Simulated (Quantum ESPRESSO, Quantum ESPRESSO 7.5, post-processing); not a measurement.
**2H-MoSSe, 2 layers, AA' stacking: a series in the field along the normal**

Wanted: a table for 2H-MoSSe, 2 layers, AA' stacking against the field along the normal, and what can be fitted to it.

Main program and level: Quantum ESPRESSO 7.5; plane-wave DFT, PBE, GBRV ultrasoft pseudopotentials (geometry by pw.x at PBE-D3(BJ), GBRV ultrasoft).

Most raw output is cut from this account.

## 1. The structure

The cell holds 6 atoms: 2 Se, 2 Mo and 2 S. Its edges and angles: a = 3.250 Å, b = 3.250 Å, c = 26.986 Å, α = 90.0°, β = 90.0°, γ = 120.0°. It derives from MoSSe. Vacuum lies along c.

Set-up: Cell and atoms are relaxed without a field with a D3(BJ) correction and then held. Sawtooth field with dipole correction, 17 Å of vacuum in the starting cell, Fermi-Dirac smearing of 0.002 Ry; bands along a path at each field.

Members -0.05, 0.1, -0.1, 0.2, -0.2, 0.3 and -0.3 took the same steps and show in the table alone.

This sheet is a model structure: its symmetry is held, and its stability is not tested here.

## 2. Variable-cell relaxation of the reference

What the set-up leaves free in this member is relaxed.

ref.relax.in reads:

```
&control
  prefix = 'ref.relax'
  outdir = './out'
  pseudo_dir = './pseudo'
  nstep = 80
  forc_conv_thr = 0.0004
  calculation = 'vc-relax'
  etot_conv_thr = 1e-06
/
&system
  ibrav = 0
  nat = 6
  ntyp = 3
  ecutwfc = 50
  ecutrho = 250
  vdw_corr = 'grimme-d3'
  dftd3_version = 4
  occupations = 'smearing'
  smearing = 'fd'
  degauss = 0.004
/
&electrons
  conv_thr = 1e-09
  mixing_beta = 0.4
  electron_maxstep = 120
  mixing_mode = 'plain'
/
&ions
/
&cell
  cell_dofree = '2Dxy'
  press_conv_thr = 0.3
/
ATOMIC_SPECIES
  Se  78.9710  se_pbe_v1.uspp.F.UPF
  Mo  95.9500  mo_pbe_v1.uspp.F.UPF
  S   32.0600  s_pbe_v1.4.uspp.F.UPF
CELL_PARAMETERS angstrom
  3.25000000000000 0.00000000000000 0.00000000000000
  -1.62500000000000 2.81458256229943 0.00000000000000
  0.00000000000000 0.00000000000000 26.98614275648262
ATOMIC_POSITIONS crystal
  Se  0.333333333300 0.666666666700 0.314976470580
  Mo  0.000000000000 0.000000000000 0.381989584773
  S   0.333333333300 0.666666666700 0.440710311420
  Se  0.000000000000 0.000000000000 0.559289688580
  Mo  0.333333333300 0.666666666700 0.626302802773
  S   0.000000000000 0.000000000000 0.685023529420
K_POINTS automatic
  12 12 1 0 0 0
```

Started as:

```
$ OMP_NUM_THREADS=1 mpirun -n 4 pw.x -nk 4 -in ref.relax.in > ref.relax.out
```

Elapsed: 22 min, on 4 MPI ranks of Arm Neoverse V1, shared host; peak memory 1 GiB; 88 min of CPU time.

Step by step:

```
step  energy less that of the first step (eV)  largest force (eV/Å)  volume (Å³)
   1                                   0.0000                1.5497       246.85
   2                                  -0.1642                0.9794       244.31
   3                                  -0.2561                0.3153       241.59
   4                                  -0.2647                0.0634       240.59
   5                                  -0.2650                0.0459       240.78
   6                                  -0.2653                0.0523       240.98
   7                                  -0.2658                0.0557       241.28
   8                                  -0.2663                0.0594       241.66
   9                                  -0.2667                0.0550       242.12
  10                                  -0.2672                0.0566       242.50
  11                                  -0.2678                0.0622       242.76
  12                                  -0.2688                0.0840       243.02
  13                                  -0.2706                0.1072       243.26
  14                                  -0.2733                0.1293       243.46
  15                                  -0.2770                0.1422       243.55
  16                                  -0.2798                0.1262       243.33
  17                                  -0.2815                0.0930       242.80
  18                                  -0.2828                0.0179       241.73
  19                                  -0.2828                0.0068       241.74
  20                                  -0.2828                0.0012       241.76
  21                                  -0.2824                0.0010       241.76
```

```
cell as run  before  after  change
      a (Å)   3.250  3.216  -1.0 %
      b (Å)   3.250  3.216  -1.0 %
```

The atoms that moved most (Å, along periodic axes as changes of fractional coordinates times the final cell, across vacuum about the mean position):

```
atom     dx     dy      dz  length
 Se1  0.000  0.000   0.244   0.244
  S6  0.000  0.000  -0.228   0.228
 Mo5  0.000  0.000  -0.176   0.176
 Mo2  0.000  0.000   0.144   0.144
  S3  0.000  0.000   0.091   0.091
 Se4  0.000  0.000  -0.076   0.076
```

Final coordinates:

```cif
data_structure
_symmetry_space_group_name_H-M 'P 1'
_symmetry_Int_Tables_number 1
_cell_length_a 3.2163
_cell_length_b 3.2163
_cell_length_c 26.9861
_cell_angle_alpha 90.000
_cell_angle_beta 90.000
_cell_angle_gamma 120.000
_cell_volume 241.76
loop_
_atom_site_label
_atom_site_type_symbol
_atom_site_fract_x
_atom_site_fract_y
_atom_site_fract_z
_atom_site_occupancy
Se1 Se 0.33333 0.66667 0.32402 1
Mo2 Mo 0.00000 0.00000 0.38734 1
S3 S 0.33333 0.66667 0.44410 1
Se4 Se 0.00000 0.00000 0.55647 1
Mo5 Mo 0.33333 0.66667 0.61979 1
S6 S 0.00000 0.00000 0.67657 1
```

 The last row is no step: it is a fresh SCF in the final cell with a new plane-wave basis, +0 meV from the row before.

Read from the output:

| Property | Result |
| --- | --- |
| free energy | -5640.7062 eV |
| Fermi energy | 2.732 eV |

## 3. SCF with pw.x, 0 V/Å

The self-consistent run of this member.

Level of this step: plane-wave DFT, PBE, GBRV ultrasoft pseudopotentials (Quantum ESPRESSO 7.5).

m0.scf.in reads:

```
&control
  prefix = 'm0.scf'
  outdir = './out'
  pseudo_dir = './pseudo'
  calculation = 'scf'
  tprnfor = .true.
  tefield = .true.
  dipfield = .true.
/
&system
  ibrav = 0
  nat = 6
  ntyp = 3
  ecutwfc = 40
  ecutrho = 200
  occupations = 'smearing'
  smearing = 'fd'
  degauss = 0.002
  edir = 3
  emaxpos = 0.97
  eopreg = 0.04
  eamp = 0.0
  nbnd = 32
/
&electrons
  conv_thr = 1e-09
  mixing_beta = 0.4
  electron_maxstep = 120
  mixing_mode = 'plain'
/
ATOMIC_SPECIES
  Se  78.9710  se_pbe_v1.uspp.F.UPF
  Mo  95.9500  mo_pbe_v1.uspp.F.UPF
  S   32.0600  s_pbe_v1.4.uspp.F.UPF
CELL_PARAMETERS angstrom
  3.21630640700000 0.00000000000000 0.00000000000000
  -1.60815320300000 2.78540305400000 0.00000000000000
  0.00000000000000 0.00000000000000 26.98614275600000
ATOMIC_POSITIONS crystal
  Se  0.333333333300 0.666666666700 0.324020197200
  Mo  0.000000000000 0.000000000000 0.387343434600
  S   0.333333333300 0.666666666700 0.444095586300
  Se  0.000000000000 0.000000000000 0.556469625100
  Mo  0.333333333300 0.666666666700 0.619791850600
  S   0.000000000000 0.000000000000 0.676571693700
K_POINTS automatic
  12 12 1 0 0 0
```

Started as:

```
$ OMP_NUM_THREADS=1 mpirun -n 4 pw.x -nk 4 -in m0.scf.in > m0.scf.out
```

The job ended after 3.1 min (4 MPI ranks; peak memory 0.84 GiB; 12 min of CPU time).

This step gave:

```
free energy                          : -5638.4331 eV
Fermi energy                         : 2.759 eV
dipole along the normal              : -0.06962 e·Å
valence top, on the run's zero       : 2.339 eV
conduction bottom, on the run's zero : 3.227 eV
gap by band count                    : 0.8879 eV
```

## 4. Potential by pp.x, 0 V/Å

plot_num = 11 writes the bare and Hartree potential, from which vacuum levels or, in a crystal, the mean potential are read.

m0.pot.in reads:

```
&inputpp
  prefix = 'm0.scf'
  outdir = './out'
  filplot = 'm0.pot.dat'
  plot_num = 11
/
```

Started as:

```
$ OMP_NUM_THREADS=1 mpirun -n 4 pp.x -in m0.pot.in > m0.pot.out
```

The job ended after 1.2 s (4 MPI ranks; peak memory 0.1 GiB).

Read from the output:

* slope of the potential above: 3.36e-5 eV/Å
* upper vacuum line continued to the top atoms, over the valence top: 5.869 eV
* slope of the potential below: -3.21e-5 eV/Å
* lower vacuum line continued to the bottom atoms, over the valence top: 4.463 eV
* vacuum level at the upper face over the valence top of the mesh: 5.869 eV
* vacuum level at the lower face over the valence top of the mesh: 4.463 eV

The potential energy, planar mean oscillates, so the rows of the table below give means over windows of 1 Å about each position, cut where the curve ends. Its maxima inside the range that stand out by 2 % of the span (Å: eV): 9.6: -5.56, 11.4: -6.76, 13.5: 4.16, 15.9: -4.99, 17.5: -6.12, 26.0: 5.87. Its minima: 8.8: -18.0, 10.5: -27.1, 11.9: -13.6, 15.1: -17.3, 16.8: -26.4, 18.2: -13.0.

Electrostatic potential energy of an electron, with the sawtooth; zero at the highest filled level of the SCF mesh. Potential energy, planar mean against z; means over each step:

```
z (Å)  potential energy, planar mean (eV)
    0                                4.56
    1                                4.46
    2                                4.46
    3                                4.46
    4                                4.46
    5                                4.46
    6                                4.44
    7                                4.02
    8                               -3.46
    9                               -13.3
   10                               -15.9
   11                               -14.5
   12                               -10.8
   13                                1.99
   14                                1.14
   15                               -13.7
   16                               -10.3
   17                               -18.8
   18                               -9.97
   19                              -0.486
   20                                5.55
   21                                5.85
   22                                5.87
   23                                5.87
   24                                5.87
   25                                5.87
   26                                5.80
```

## 5. Band structure, 0 V/Å

Bands along a path place the edges.

m0.bands.in is the input of step 3 with these lines changed:

```diff
@@ -1,7 +1,6 @@
 &control
-  prefix = 'm0.scf'
+  prefix = 'm0.bands'
   outdir = './out'
   pseudo_dir = './pseudo'
-  calculation = 'scf'
-  tprnfor = .true.
+  calculation = 'bands'
   tefield = .true.
@@ -25,6 +24,6 @@
 &electrons
-  conv_thr = 1e-09
+  conv_thr = 1e-07
   mixing_beta = 0.4
   electron_maxstep = 120
-  mixing_mode = 'plain'
+  mixing_mode = 'local-TF'
 /
@@ -45,3 +44,7 @@
   S   0.000000000000 0.000000000000 0.676571693700
-K_POINTS automatic
-  12 12 1 0 0 0
+K_POINTS crystal_b
+4
+  0.0000000000 0.0000000000 0.0000000000 10
+  0.5000000000 0.0000000000 0.0000000000 10
+  0.3333333333 0.3333333333 0.0000000000 10
+  0.0000000000 0.0000000000 0.0000000000 1
```

Started as:

```
$ cp -r out/m0.scf.save out/m0.bands.save
$ cp out/m0.scf.xml out/m0.bands.xml
$ OMP_NUM_THREADS=1 mpirun -n 4 pw.x -nk 4 -in m0.bands.in > m0.bands.out
```

The job ended after 56 s (4 MPI ranks; peak memory 0.42 GiB; 3.7 min of CPU time).

This step gave:

```
gap by band count : 0.8883 eV
```

Band numbers count within the set of bands kept for display. The electronic bands at the labelled points (eV, zero at the highest filled level of the SCF mesh; v1 is the highest filled band, c1 the lowest empty one):

```
  point     v4     v3     v2     v1    c1    c2    c3    c4
      Γ  -1.28  -1.28  -0.61   0.00  2.08  2.08  2.44  2.44
halfway  -1.65  -1.52  -1.36  -0.82  1.14  1.59  1.79  2.25
      M  -1.49  -1.45  -0.83  -0.78  1.40  1.79  2.05  2.47
halfway  -2.41  -2.05  -1.03  -0.38  1.28  1.90  2.10  2.42
      K  -2.78  -2.27  -0.79  -0.15  0.89  1.54  1.91  2.59
halfway  -1.90  -1.39  -1.31  -0.74  0.90  1.50  1.59  2.07
      Γ  -1.28  -1.28  -0.61   0.00  2.08  2.08  2.44  2.44
```

Along this path the valence top lies at Γ and the conduction bottom at K.

## 6. SCF with pw.x, 0.05 V/Å

m1.scf.in is the input of step 3 with these lines changed:

```diff
@@ -1,3 +1,3 @@
 &control
-  prefix = 'm0.scf'
+  prefix = 'm1.scf'
   outdir = './out'
@@ -21,3 +21,3 @@
   eopreg = 0.04
-  eamp = 0.0
+  eamp = 0.00097235
   nbnd = 32
@@ -29,2 +29,3 @@
   mixing_mode = 'plain'
+  startingpot = 'file'
 /
```

Started as:

```
$ cp -r out/m0.scf.save out/m1.scf.save
$ OMP_NUM_THREADS=1 mpirun -n 4 pw.x -nk 4 -in m1.scf.in > m1.scf.out
```

The job ended after 2.1 min (4 MPI ranks; peak memory 0.72 GiB).

Numbers from this step:

| Quantity | Value |
| --- | --- |
| free energy | -5638.4303 eV |
| Fermi energy | 2.762 eV |
| dipole along the normal | -0.04283 e·Å |
| valence top, on the run's zero | 2.358 eV |
| conduction bottom, on the run's zero | 3.212 eV |
| gap by band count | 0.8539 eV |

## 7. Self-consistent run, 0.4 V/Å

m9.scf.in is the input of step 6 with these lines changed:

```diff
@@ -1,3 +1,3 @@
 &control
-  prefix = 'm1.scf'
+  prefix = 'm9.scf'
   outdir = './out'
@@ -21,3 +21,3 @@
   eopreg = 0.04
-  eamp = 0.00097235
+  eamp = 0.00777876
   nbnd = 32
```

Started as:

```
$ cp -r out/m0.scf.save out/m9.scf.save
$ OMP_NUM_THREADS=1 mpirun -n 4 pw.x -nk 4 -in m9.scf.in > m9.scf.out
```

It took 4.4 min on 4 MPI ranks; peak memory 0.77 GiB; 18 min of CPU time.

Read from the output:

- free energy: -5638.4482 eV
- Fermi energy: 2.784 eV
- dipole along the normal: 0.1452 e·Å
- valence top, on the run's zero: 2.507 eV
- conduction bottom, on the run's zero: 3.107 eV
- gap by band count: 0.6005 eV

## 8. SCF with pw.x, -0.4 V/Å

m10.scf.in is the input of step 7 with these lines changed:

```diff
@@ -1,3 +1,3 @@
 &control
-  prefix = 'm9.scf'
+  prefix = 'm10.scf'
   outdir = './out'
@@ -21,3 +21,3 @@
   eopreg = 0.04
-  eamp = 0.00777876
+  eamp = -0.00777876
   nbnd = 32
```

Started as:

```
$ cp -r out/m0.scf.save out/m10.scf.save
$ OMP_NUM_THREADS=1 mpirun -n 4 pw.x -nk 4 -in m10.scf.in > m10.scf.out
```

Elapsed: 3.3 min, on 4 MPI ranks; peak memory 0.84 GiB.

Read from the output:

* free energy: -5638.5038 eV
* Fermi energy: 2.727 eV
* dipole along the normal: -0.2837 e·Å
* valence top, on the run's zero: 2.215 eV
* conduction bottom, on the run's zero: 3.314 eV
* gap by band count: 1.099 eV

## 9. The series side by side

The series in one table, energies over the lowest:

```
the field along the normal  dipole (e Å)  gap along the path (eV)  upper vacuum line at the top atoms, over the zero (eV)  lower vacuum line at the bottom atoms, over the zero (eV)  energy (eV)
                  -0.4 V/Å       -0.2837                    1.099                                                   6.177                                                      4.253       0.0000
                  -0.3 V/Å       -0.2302                     1.06                                                   6.105                                                       4.31       0.0257
                  -0.2 V/Å       -0.1767                    1.013                                                    6.03                                                      4.364       0.0460
                  -0.1 V/Å       -0.1232                   0.9536                                                   5.951                                                      4.414       0.0610
                 -0.05 V/Å      -0.09641                   0.9214                                                    5.91                                                      4.439       0.0665
                     0 V/Å      -0.06962                   0.8883                                                   5.869                                                      4.463       0.0707
                  0.05 V/Å      -0.04283                   0.8542                                                   5.827                                                      4.486       0.0735
                   0.1 V/Å      -0.01603                   0.8195                                                   5.784                                                      4.509       0.0750
                   0.2 V/Å        0.0376                   0.7477                                                   5.698                                                      4.554       0.0739
                   0.3 V/Å       0.09133                   0.6748                                                   5.609                                                        4.6       0.0674
                   0.4 V/Å        0.1452                   0.6002                                                    5.52                                                      4.646       0.0556
```

## 10. The arithmetic

4πα/A = 180.95 × 0.5359 e Å²/V / 8.959 Å² = 10.82 Å.

In linear response the energy changes by −(p₀ + p)E/2: at 0.2 V/Å, −(-0.0696 + 0.0376) × 0.2/2 = 0.0032 eV; the runs give 0.0032 eV.

## 11. Outcome

```yaml
4pi_alpha_a_from_the_weak_fields: 10.82 Å
gap_along_the_path_at_minus_0p4_v_a_and_at_0p4_v_a: 1.10, 0.60 eV
upper_vacuum_line_at_the_top_atoms_over_the_zero_at_minus_0p4_v_a_and_at_0p4_v_a: 6.18, 5.52 eV
lower_vacuum_line_at_the_bottom_atoms_over_the_zero_at_minus_0p4_v_a_and_at_0p4_v_a: 4.25, 4.65 eV
```

What this shows: The series holds 11 members; 4πα/A from the weak fields: 10.82 Å (PBE, GBRV ultrasoft). The strongest fields leave the weak-field line by 0.2 % of the induced dipole. From -0.4 V/Å to 0.4 V/Å the gap along the path falls from 1.10 to 0.60 eV. From -0.4 V/Å to 0.4 V/Å the upper vacuum line at the top atoms, over the zero falls from 6.18 to 5.52 eV. From -0.4 V/Å to 0.4 V/Å the lower vacuum line at the bottom atoms, over the zero rises from 4.25 to 4.65 eV. Ions are held; semilocal gaps are too small; in strong fields empty levels can belong to the vacuum; one stacking.

[Logs are printed without paths, hosts, clocks, repeated set-up lines and the standing remarks that a program may print on its own settings, such as how far it seeks lower states.]

[Hosts, paths, dates, database ids (printed as entryN), source tags and the programs' standing remarks are cut or masked in the printed files.]

[Maps of the electrostatic potential energy from the unnamed code leave out the sawtooth potential of an applied field or a dipole correction, so their vacuum need not be flat; planar profiles and work functions include it.]
